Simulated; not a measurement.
## Stack of F-AlN-H chair under W2COS MXene, unshifted in a perpendicular field

What dipole does a perpendicular field induce in the stack of F-AlN-H chair under W2COS MXene, unshifted? A positive field points along +c.

Program: an electronic-structure code. Level of theory: plane-wave DFT, PBE-D3(BJ), built-in PAW, in the first sound run; inputs show where later runs differ. Results are calculated unless marked as measured.

Most raw output is cut from this account.

## 1. Starting point

The cell holds 9 atoms: 1 H, 1 N, 1 Al, 1 F, 1 S, 2 W, 1 C and 1 O. Cell: a = 3.147 Å, b = 3.147 Å, c = 54.207 Å, α = 90.0°, β = 90.0°, γ = 120.0°. Regions: layer 1: F-AlN-H chair, 4 atoms (1 H, 1 N, 1 Al and 1 F); layer 2: W2COS MXene, 5 atoms (1 S, 2 W, 1 C and 1 O). Vacuum lies along c.

## 2. Relaxation

The starting cell is a guess, so the in-plane lattice and the atoms are relaxed first, with the slab cut off from its images along the normal.

input.yaml reads:

```yaml
crystal:
  lattice:
    - [3.146704, 0.0, 0.0]
    - [-1.573352, 2.7251256022, 0.0]
    - [0.0, 0.0, 54.2072382421]
  atoms:
    - { symbol: H, position: [0.6666666667, 0.3333333333, 0.3929364544] }
    - { symbol: "N", position: [0.6666666667, 0.3333333333, 0.4117531297] }
    - { symbol: Al, position: [0.3333333333, 0.6666666667, 0.4235596711] }
    - { symbol: F, position: [0.3333333333, 0.6666666667, 0.4563966142] }
    - { symbol: S, position: [0.3333333333, 0.6666666667, 0.5089726187] }
    - { symbol: W, position: [0.6666666667, 0.3333333333, 0.5411055916] }
    - { symbol: C, position: [0.0, 0.0, 0.5638553714] }
    - { symbol: W, position: [0.3333333333, 0.6666666667, 0.5866051511] }
    - { symbol: O, position: [0.6666666667, 0.3333333333, 0.6070635456] }
  periodic: [true, true, false]
kpoints:
  mp_grid: { grid: [12, 12, 1] }
hamiltonian:
  xc: pbe
  dispersion: d3bj
scf:
  occupations: { method: fermi_dirac, width: 0.05 }
  convergence: { dr2_threshold: 1.0e-09 }
relax:
  f_tol: 0.004
  max_steps: 90
  cell: {}
output:
  write_potential: true
  write_density: true
  volumetric_format: npy
```

On the command line:

```bash
$ dft run input.yaml --threads 4 --pin off --max-ram 6144MiB --backend cpu --events-out ev --progress --plain --runs-dir out
```

It took 2.9 min on 4 threads of Intel Xeon Platinum 8375C at 2.90GHz (Ice Lake), shared host; peak memory 1.2 GiB; 11 min of CPU time.

Relaxation path:

| step | energy less that of the first step (eV) | largest force component (eV/Å) | volume (Å³) |
| --- | --- | --- | --- |
| 1 | 0.0000 | 2.8685 | 464.84 |
| 2 | -0.6157 | 1.8416 | 460.65 |
| 3 | -0.6910 | 0.3881 | 466.51 |
| 4 | -0.6947 | 0.3161 | 465.95 |
| 5 | -0.6987 | 0.0468 | 466.27 |
| 6 | -0.6987 | 0.0111 | 466.43 |
| 7 | -0.6987 | 0.0042 | 466.39 |
| 8 | -0.6987 | 0.0015 | 466.42 |
| 9* | -0.6998 | 0.0015 | 466.42 |

Relaxation steps marked * repeat the geometry before them on a plane-wave basis chosen anew for their cell, so energy and pressure can jump there.

Forces are held to the 6 operations that the run works with; a distortion that breaks them can't arise in this run.

| cell as run | before | after | change |
| --- | --- | --- | --- |
| a (Å) | 3.147 | 3.152 | +0.2 % |
| b (Å) | 3.147 | 3.152 | +0.2 % |

The atoms that moved most (Å, along periodic axes as changes of fractional coordinates times the final cell, across vacuum about the mean position):

| atom | dx | dy | dz | length |
| --- | --- | --- | --- | --- |
| S5 | 0.000 | 0.000 | 0.185 | 0.185 |
| W8 | 0.000 | 0.000 | -0.174 | 0.174 |
| O9 | 0.000 | 0.000 | -0.164 | 0.164 |
| W6 | 0.000 | 0.000 | 0.092 | 0.092 |
| F4 | 0.000 | 0.000 | -0.083 | 0.083 |
| N2 | 0.000 | 0.000 | 0.059 | 0.059 |
| H1 | 0.000 | 0.000 | 0.050 | 0.050 |
| Al3 | 0.000 | 0.000 | 0.049 | 0.049 |

The relaxed structure:

```cif
data_structure
_symmetry_space_group_name_H-M 'P 1'
_symmetry_Int_Tables_number 1
_cell_length_a 3.1521
_cell_length_b 3.1521
_cell_length_c 54.2072
_cell_angle_alpha 90.000
_cell_angle_beta 90.000
_cell_angle_gamma 120.000
_cell_volume 466.42
loop_
_atom_site_label
_atom_site_type_symbol
_atom_site_fract_x
_atom_site_fract_y
_atom_site_fract_z
_atom_site_occupancy
H1 H 0.66667 0.33333 0.39385 1
N2 N 0.66667 0.33333 0.41284 1
Al3 Al 0.33333 0.66667 0.42447 1
F4 F 0.33333 0.66667 0.45486 1
S5 S 0.33333 0.66667 0.51238 1
W6 W 0.66667 0.33333 0.54281 1
C7 C 0.00000 0.00000 0.56360 1
W8 W 0.33333 0.66667 0.58339 1
O9 O 0.66667 0.33333 0.60403 1
```

Numbers from this step:

| Quantity | Value |
| --- | --- |
| energy at zero smearing | -24241.5431 eV |

The lattice constant a goes from 3.147 to 3.152 Å.

## 3. Atoms held, field 0

A sawtooth potential applies the field, turning back in the middle of the vacuum. With the dipole correction the typed value is the field outside the slab. The induced dipole is small, so the SCF threshold is tight.

The cell differs from the one that the last finished run ended in (c 54.207 → 29.393 Å).

input.yaml reads:

```yaml
crystal:
  lattice:
    - [3.1520731106, 0.0, 0.0]
    - [-1.5760365553, 2.7297753883, 0.0]
    - [0.0, 0.0, 29.3932236495]
  atoms:
    - { symbol: H, position: [0.6666666667, 0.3333333333, 0.3061930228] }
    - { symbol: "N", position: [0.6666666667, 0.3333333333, 0.3412137694] }
    - { symbol: Al, position: [0.3333333333, 0.6666666667, 0.3626517251] }
    - { symbol: F, position: [0.3333333333, 0.6666666667, 0.4187085413] }
    - { symbol: S, position: [0.3333333333, 0.6666666667, 0.5247905308] }
    - { symbol: W, position: [0.6666666667, 0.3333333333, 0.5809029103] }
    - { symbol: C, position: [0.0, 0.0, 0.6192500676] }
    - { symbol: W, position: [0.3333333333, 0.6666666667, 0.6557420566] }
    - { symbol: O, position: [0.6666666667, 0.3333333333, 0.6938069772] }
kpoints:
  mp_grid: { grid: [18, 18, 1] }
  band_path:
    path: [[0, 0, 0], [0.5, 0, 0], [0.33333333, 0.33333333, 0], [0, 0, 0]]
    npoints: 16
hamiltonian:
  xc: pbe
  dispersion: d3bj
scf:
  occupations: { method: fermi_dirac, width: 0.05 }
  convergence: { dr2_threshold: 1.0e-10 }
efield:
  axis: 3
  dipole_correction: true
  ramp_position: 0.97
  ramp_width: 0.06
  amplitude: 0
output:
  dos: { projected: true, e_range: [-6, 5] }
  bader: true
  write_potential: true
  write_density: true
  volumetric_format: npy
  elf: true
```

The job ended after 62 s (4 threads; peak memory 1 GiB).

Numbers from this step:

```yaml
energy_at_zero_smearing: -24241.5333 eV
work_function_upper_face: 5.781 eV
work_function_lower_face: 1.945 eV
dipole_along_the_normal: -0.1824 e·Å
step_between_the_vacuum_levels: 3.836 eV
```

Running mean over a fixed 2.8 Å (it still follows the layers) of the planar mean; the ramp of the sawtooth is left out. The electron's electrostatic potential energy less the Fermi level by z:

| z (Å) | electron's electrostatic potential energy less the Fermi level (eV) |
| --- | --- |
| 4 | 1.93 |
| 5 | 1.90 |
| 6 | 1.80 |
| 7 | 1.50 |
| 8 | 0.362 |
| 9 | -3.58 |
| 10 | -6.41 |
| 11 | -6.14 |
| 12 | -1.10 |
| 13 | 2.60 |
| 14 | 1.84 |
| 15 | -2.65 |
| 16 | -10.1 |
| 17 | -12.9 |
| 18 | -15.9 |
| 19 | -14.3 |
| 20 | -9.57 |
| 21 | -1.24 |
| 22 | 4.56 |
| 23 | 5.75 |
| 24 | 5.78 |
| 25 | 5.78 |
| 26 | 5.78 |

The density of states has structure finer than the step of the table below, so its rows give means over 0.25 eV, whole bins alone (the curve runs from -6 to 1.99 eV). Peaks (eV: height): -5.860: 11.0, -5.560: 17.5, -5.120: 12.0, -4.950: 12.2, -4.790: 16.6, -4.730: 13.9, 1.440: 14.2.

Density of states against energy, zero at the Fermi level; means over each step:

| energy (eV) | density of states (states/eV a cell) |
| --- | --- |
| -5.75 | 5.22 |
| -5.50 | 8.14 |
| -5.25 | 6.77 |
| -5.00 | 8.98 |
| -4.75 | 10.4 |
| -4.50 | 8.27 |
| -4.25 | 5.78 |
| -4.00 | 1.84 |
| -3.75 | 1.57 |
| -3.50 | 2.25 |
| -3.25 | 4.14 |
| -3.00 | 3.61 |
| -2.75 | 1.75 |
| -2.50 | 2.12 |
| -2.25 | 1.96 |
| -2.00 | 1.94 |
| -1.75 | 1.22 |
| -1.50 | 0.877 |
| -1.25 | 1.37 |
| -1.00 | 2.12 |
| -0.75 | 1.50 |
| -0.50 | 1.52 |
| -0.25 | 1.41 |
| 0.00 | 1.85 |
| 0.25 | 2.09 |
| 0.50 | 3.09 |
| 0.75 | 5.14 |
| 1.00 | 2.16 |
| 1.25 | 2.71 |
| 1.50 | 4.73 |
| 1.75 | 7.34 |

Projected DOS per atom over height of the atomic layer and energy from the Fermi level. Layers: H N Al F S W C W O from below.

Ten even steps from '0' (0.00 states/eV) to '9' (3.38 states/eV), each cell a mean:
```
000029071
000004140
000001020
000003060
000001020
000001010
000001010
000001010
000011010
000000000
000011000
000011010
000021000
000022011
000052102
000020001
000011001
030822012
020823127
040911015
020422111
020711111
```
Columns: height of the atomic layer (Å) from 9 to 20.4 (not evenly spaced); rows upwards: energy from the Fermi level (eV) from -5.96 to 1.96.

The electronic bands at the labelled points (eV, zero at the Fermi level):

| point | band 27 | band 28 | band 29 | band 30 | band 31 | band 32 | band 33 | band 34 |
| --- | --- | --- | --- | --- | --- | --- | --- | --- |
| Γ | -2.59 | -2.59 | -1.23 | -1.23 | -1.11 | -0.22 | 0.61 | 0.61 |
| halfway | -2.91 | -2.75 | -2.70 | -0.61 | 0.17 | 0.85 | 1.07 | 1.75 |
| M | -3.23 | -2.90 | -2.41 | 0.51 | 0.61 | 1.41 | 1.65 | 2.00 |
| halfway | -4.09 | -3.49 | -1.77 | 0.09 | 0.34 | 1.48 | 1.87 | 2.33 |
| K | -4.54 | -4.24 | -0.83 | -0.61 | -0.29 | 1.46 | 1.97 | 2.26 |
| halfway | -3.50 | -3.00 | -1.82 | -1.32 | 0.77 | 1.28 | 1.46 | 1.69 |
| Γ | -2.59 | -2.59 | -1.23 | -1.23 | -1.11 | -0.22 | 0.61 | 0.61 |

Electrostatic potential energy in the ca plane at fractional y = 0.333, with atoms of H and N and W and O within 0.2 Å of it. With pseudopotentials it is smooth inside the atoms' cores, unlike the true potential.

Ten even steps from '0' (-54 eV) to '9' (9 eV), each cell a mean:
```
99888788899999999999887423688878878999999999
87662148999999999999984000278888523799999999
85130027999999999999973000168888301699999999
88673258999999999999985100378888534799999999
99988788899999999999887534688877888999999999
99998877889999999988788878887666789999999999
99998877789999999987788888887655789999999999
99998877899999999998888777887766789999999999
```
Columns run along c (16.0 Å, from fractional 0.28 to 0.83 of the cell; values clipped at the 3rd and 97th percentile), rows up along a (3.2 Å). Atoms in or near the plane, at fractional coordinates: H at (0.31, 0.67), N at (0.34, 0.67), W at (0.58, 0.67), O at (0.69, 0.67).

Valence density in the ca plane at fractional y = 0.333, with atoms of H and N and W and O within 0.2 Å of it. It is the smooth field of the valence electrons, not physical close to the nuclei.

Values in e/Å³, 5 rows by 16 columns, each cell a mean:
```
0.2 1.0 0.9 0.1 0.0 0.0 0.1 0.3 1.9 1.8 0.3 0.6 1.5 0.1 0.0 0.0
0.6 2.6 1.8 0.1 0.0 0.0 0.0 0.2 3.6 3.4 0.3 1.3 4.8 0.2 0.0 0.0
0.2 1.1 0.9 0.1 0.1 0.0 0.1 0.3 2.0 1.9 0.3 0.7 1.6 0.1 0.0 0.0
0.0 0.2 0.2 0.2 0.2 0.0 0.2 0.5 0.4 0.5 0.6 0.6 0.2 0.0 0.0 0.0
0.0 0.2 0.2 0.2 0.2 0.0 0.2 0.5 0.4 0.5 0.6 0.6 0.2 0.0 0.0 0.0
```
Columns run along c (16.0 Å, from fractional 0.28 to 0.83 of the cell), rows up along a (3.2 Å). Atoms in or near the plane, at fractional coordinates: H at (0.31, 0.67), N at (0.34, 0.67), W at (0.58, 0.67), O at (0.69, 0.67).

ELF in the ca plane at fractional y = 0.333, with atoms of H and N and W and O within 0.2 Å of it. It is the smooth field of the valence electrons, not physical close to the nuclei.

Ten even steps from '0' (0.00) to '9' (0.99), each cell a mean:
```
00000000012333100013556788510111000124553245
00000000012332100037997568610000000001122565
00000000012332100048998227610000000000112640
00000000012332100027987678610000000001222466
00000000012333100002446788411221000134554234
00000000012333200000012454113454200367776322
00000000012343210000001121014565200478776433
00000000012333200000113565212454100367776322
```
Columns run along c (16.0 Å, from fractional 0.05 to 0.60 of the cell), rows up along a (3.2 Å). Atoms in or near the plane, at fractional coordinates: H at (0.31, 0.67), N at (0.34, 0.67), W at (0.58, 0.67).

The work function of the upper face is 5.78 eV.

## 4. Atoms held, field 0.1 V/Å

Changes to input.yaml since step 3:

```diff
@@ -31,6 +31,4 @@
   ramp_width: 0.06
-  amplitude: 0
+  amplitude: 0.1
 output:
-  dos: { projected: true, e_range: [-6, 5] }
-  bader: true
   write_potential: true
@@ -38,2 +36 @@
   volumetric_format: npy
-  elf: true
```

It took 46 s on 4 threads; peak memory 1 GiB.

The dipole is -0.109 e·Å, 0.0730 e·Å from its value without field.

## 5. Single point, field -0.1 V/Å

Changes to input.yaml since step 4:

```diff
@@ -31,3 +31,3 @@
   ramp_width: 0.06
-  amplitude: 0.1
+  amplitude: -0.1
 output:
```

The job ended after 38 s (4 threads; peak memory 1 GiB).

The dipole is -0.254 e·Å, -0.0712 e·Å from its value without field.

## 6. Single point, field 0.5 V/Å

Changes to input.yaml since step 5:

```diff
@@ -31,3 +31,3 @@
   ramp_width: 0.06
-  amplitude: -0.1
+  amplitude: 0.5
 output:
```

It took 47 s on 4 threads; peak memory 0.99 GiB.

The dipole is 0.193 e·Å, 0.376 e·Å from its value without field.

## 7. Atoms held, field -0.3 V/Å

Changes to input.yaml since step 6:

```diff
@@ -31,4 +31,6 @@
   ramp_width: 0.06
-  amplitude: 0.5
+  amplitude: -0.3
 output:
+  dos: { projected: true, e_range: [-6, 5] }
+  bader: true
   write_potential: true
@@ -36 +38,2 @@
   volumetric_format: npy
+  elf: true
```

Elapsed: 77 s, on 4 threads; peak memory 1 GiB; 5 min of CPU time.

The dipole is -0.391 e·Å, -0.209 e·Å from its value without field.

## 8. Response, atoms held

This step: plane-wave DFT, PBE-D3(BJ), built-in PAW; response to a field along the normal, atoms held.

The dipoles give the slope, and the difference of two potentials shows where the field is screened.

Numbers from this step:

```
equivalent conductor thickness p/(ε₀AE) : 15.16 Å
distance between the outer atoms        : 11.39 Å
```

The dipole of the cell by applied field:

| applied field (V/Å) | dipole of the cell (e·Å) |
| --- | --- |
| -0.300 | -0.391 |
| -0.100 | -0.254 |
| 0.000 | -0.182 |
| 0.100 | -0.109 |
| 0.500 | 0.193 |

Local field over the applied field, running mean. From the potentials at -0.1 and 0.1 V/Å; running mean over 2.5 Å. Table of local field over applied field by z:

z (Å), local field over applied field and a bar from the least value:
```
        5       0.81 #########################
        6       0.59 ###################
        7       0.30 ###########
        8       0.06 ####
        9      -0.04 #
       10      -0.05 #
       11      -0.05 #
       12      -0.07 #
       13      -0.09 
       14      -0.08 
       15      -0.04 #
       16      -0.01 ##
       17      -0.01 ##
       18       0.00 ##
       19       0.05 ####
       20       0.21 ########
       21       0.54 #################
       22       0.85 ##########################
       23       0.98 #############################
       24       1.00 ##############################
       25       1.00 ##############################
```

The induced electron density oscillates, so the rows of the table below give means over windows of 1 Å about each position, cut where the curve ends. Its maxima inside the range that stand out by 2 % of the span (Å: e/Å³ per V/Å): 6.8: 0.00191, 9.7: 4.4e-5, 10.7: 5.3e-4, 12.8: 4.5e-4, 16.6: 1.7e-4, 17.6: 2.2e-4, 18.8: -5.5e-5, 19.7: 5.5e-5, 20.4: -0.00149. Its minima: 9.1: -4.7e-4, 10.1: -2.7e-4, 11.6: -3.3e-4, 14.5: -5.7e-4, 17.0: -3.2e-4, 18.4: -3.7e-4, 19.3: -9.2e-4, 20.1: -0.00209, 21.0: -0.00370.

Electrons, planar mean, per unit field. Induced electron density against z; means over each step:

z (Å), induced electron density (e/Å³ per V/Å) and a bar from the least value:
```
        5    0.00084 ########################
        6    0.00156 ############################
        7    0.00184 ##############################
        8    0.00113 #########################
        9   -0.00021 #################
       10   -0.00004 ##################
       11    0.00020 ####################
       12   -0.00001 ##################
       13    0.00031 ####################
       14   -0.00027 #################
       15   -0.00033 ################
       16    0.00001 ##################
       17   -0.00005 ##################
       18   -0.00007 ##################
       19   -0.00041 ################
       20   -0.00111 ###########
       21   -0.00289 
       22   -0.00096 ############
       23   -0.00010 ##################
       24   -0.00001 ##################
       25    0.00000 ##################
```

By hand: between -0.1 and 0.1 V/Å the dipole changes by 0.1442 e·Å, a slope of 0.7208 e·Å²/V. A perfect conductor of thickness t has p = ε₀AEt, so t = 180.95 × 0.7208 / 8.604 = 15.16 Å (e/ε₀ = 180.95 V·Å, A in Å²).

The induced dipole is that of a conductor 15.16 Å thick.

## 9. Field on, atoms free, field 0.1 V/Å

This step: plane-wave DFT, PBE-D3(BJ), built-in PAW.

Now the atoms may follow the field. A weak field makes forces of meV/Å to tens of meV/Å, so the force tolerance is set well below the usual one.

Changes to input.yaml since step 7:

```diff
@@ -16,6 +16,3 @@
 kpoints:
-  mp_grid: { grid: [18, 18, 1] }
-  band_path:
-    path: [[0, 0, 0], [0.5, 0, 0], [0.33333333, 0.33333333, 0], [0, 0, 0]]
-    npoints: 16
+  mp_grid: { grid: [12, 12, 1] }
 hamiltonian:
@@ -31,6 +28,7 @@
   ramp_width: 0.06
-  amplitude: -0.3
+  amplitude: 0.1
+relax:
+  f_tol: 0.001
+  max_steps: 60
 output:
-  dos: { projected: true, e_range: [-6, 5] }
-  bader: true
   write_potential: true
@@ -38,2 +36 @@
   volumetric_format: npy
-  elf: true
```

Run time: 43 s. Hardware: 4 threads; peak memory 0.84 GiB.

Hardly anything moved in the relaxation; the energy changed by under 0.2 meV an atom.

Numbers from this step:

* energy at zero smearing: -24241.5300 eV
* dipole along the normal: -0.1074 e·Å

The relaxation took 5 steps and lowered the energy by 3.5e-5 eV; the largest force on the free atoms ends at 3.0e-4 eV/Å.

The dipole is -0.107 e·Å, 0.0751 e·Å from its value without field.

## 10. Field on, atoms free, field -0.1 V/Å

The opposite sign, again from the field-free geometry; the difference of the two cancels what relaxes without a field.

Changes to input.yaml since step 9:

```diff
@@ -28,3 +28,3 @@
   ramp_width: 0.06
-  amplitude: 0.1
+  amplitude: -0.1
 relax:
```

Elapsed: 46 s, on 4 threads; peak memory 0.85 GiB; 2.9 min of CPU time.

No atom moved by 0.005 Å in the relaxation.

Numbers from this step:

```yaml
energy_at_zero_smearing: -24241.5657 eV
dipole_along_the_normal: -0.2526 e·Å
```

The relaxation took 5 steps and lowered the energy by 3.9e-5 eV; the largest force on the free atoms ends at 3.0e-4 eV/Å.

The dipole is -0.253 e·Å, -0.0702 e·Å from its value without field.

[end of part 1 of 2]

[Logs are printed without paths, hosts, clocks, repeated set-up lines and the standing remarks that a program may print on its own settings, such as how far it seeks lower states.]

[Hosts, paths, dates, database ids (printed as entryN), source tags and the programs' standing remarks are cut or masked in the printed files.]

[Maps of the electrostatic potential energy from the program leave out the sawtooth potential of an applied field or a dipole correction, so their vacuum need not be flat; planar profiles and work functions include it.]

[The density of states shown here was stored with 400 of the rows of the run's finer table, so its peaks can read low, often by over a quarter, or be missed, and its means over a window can be off by a tenth or more.]
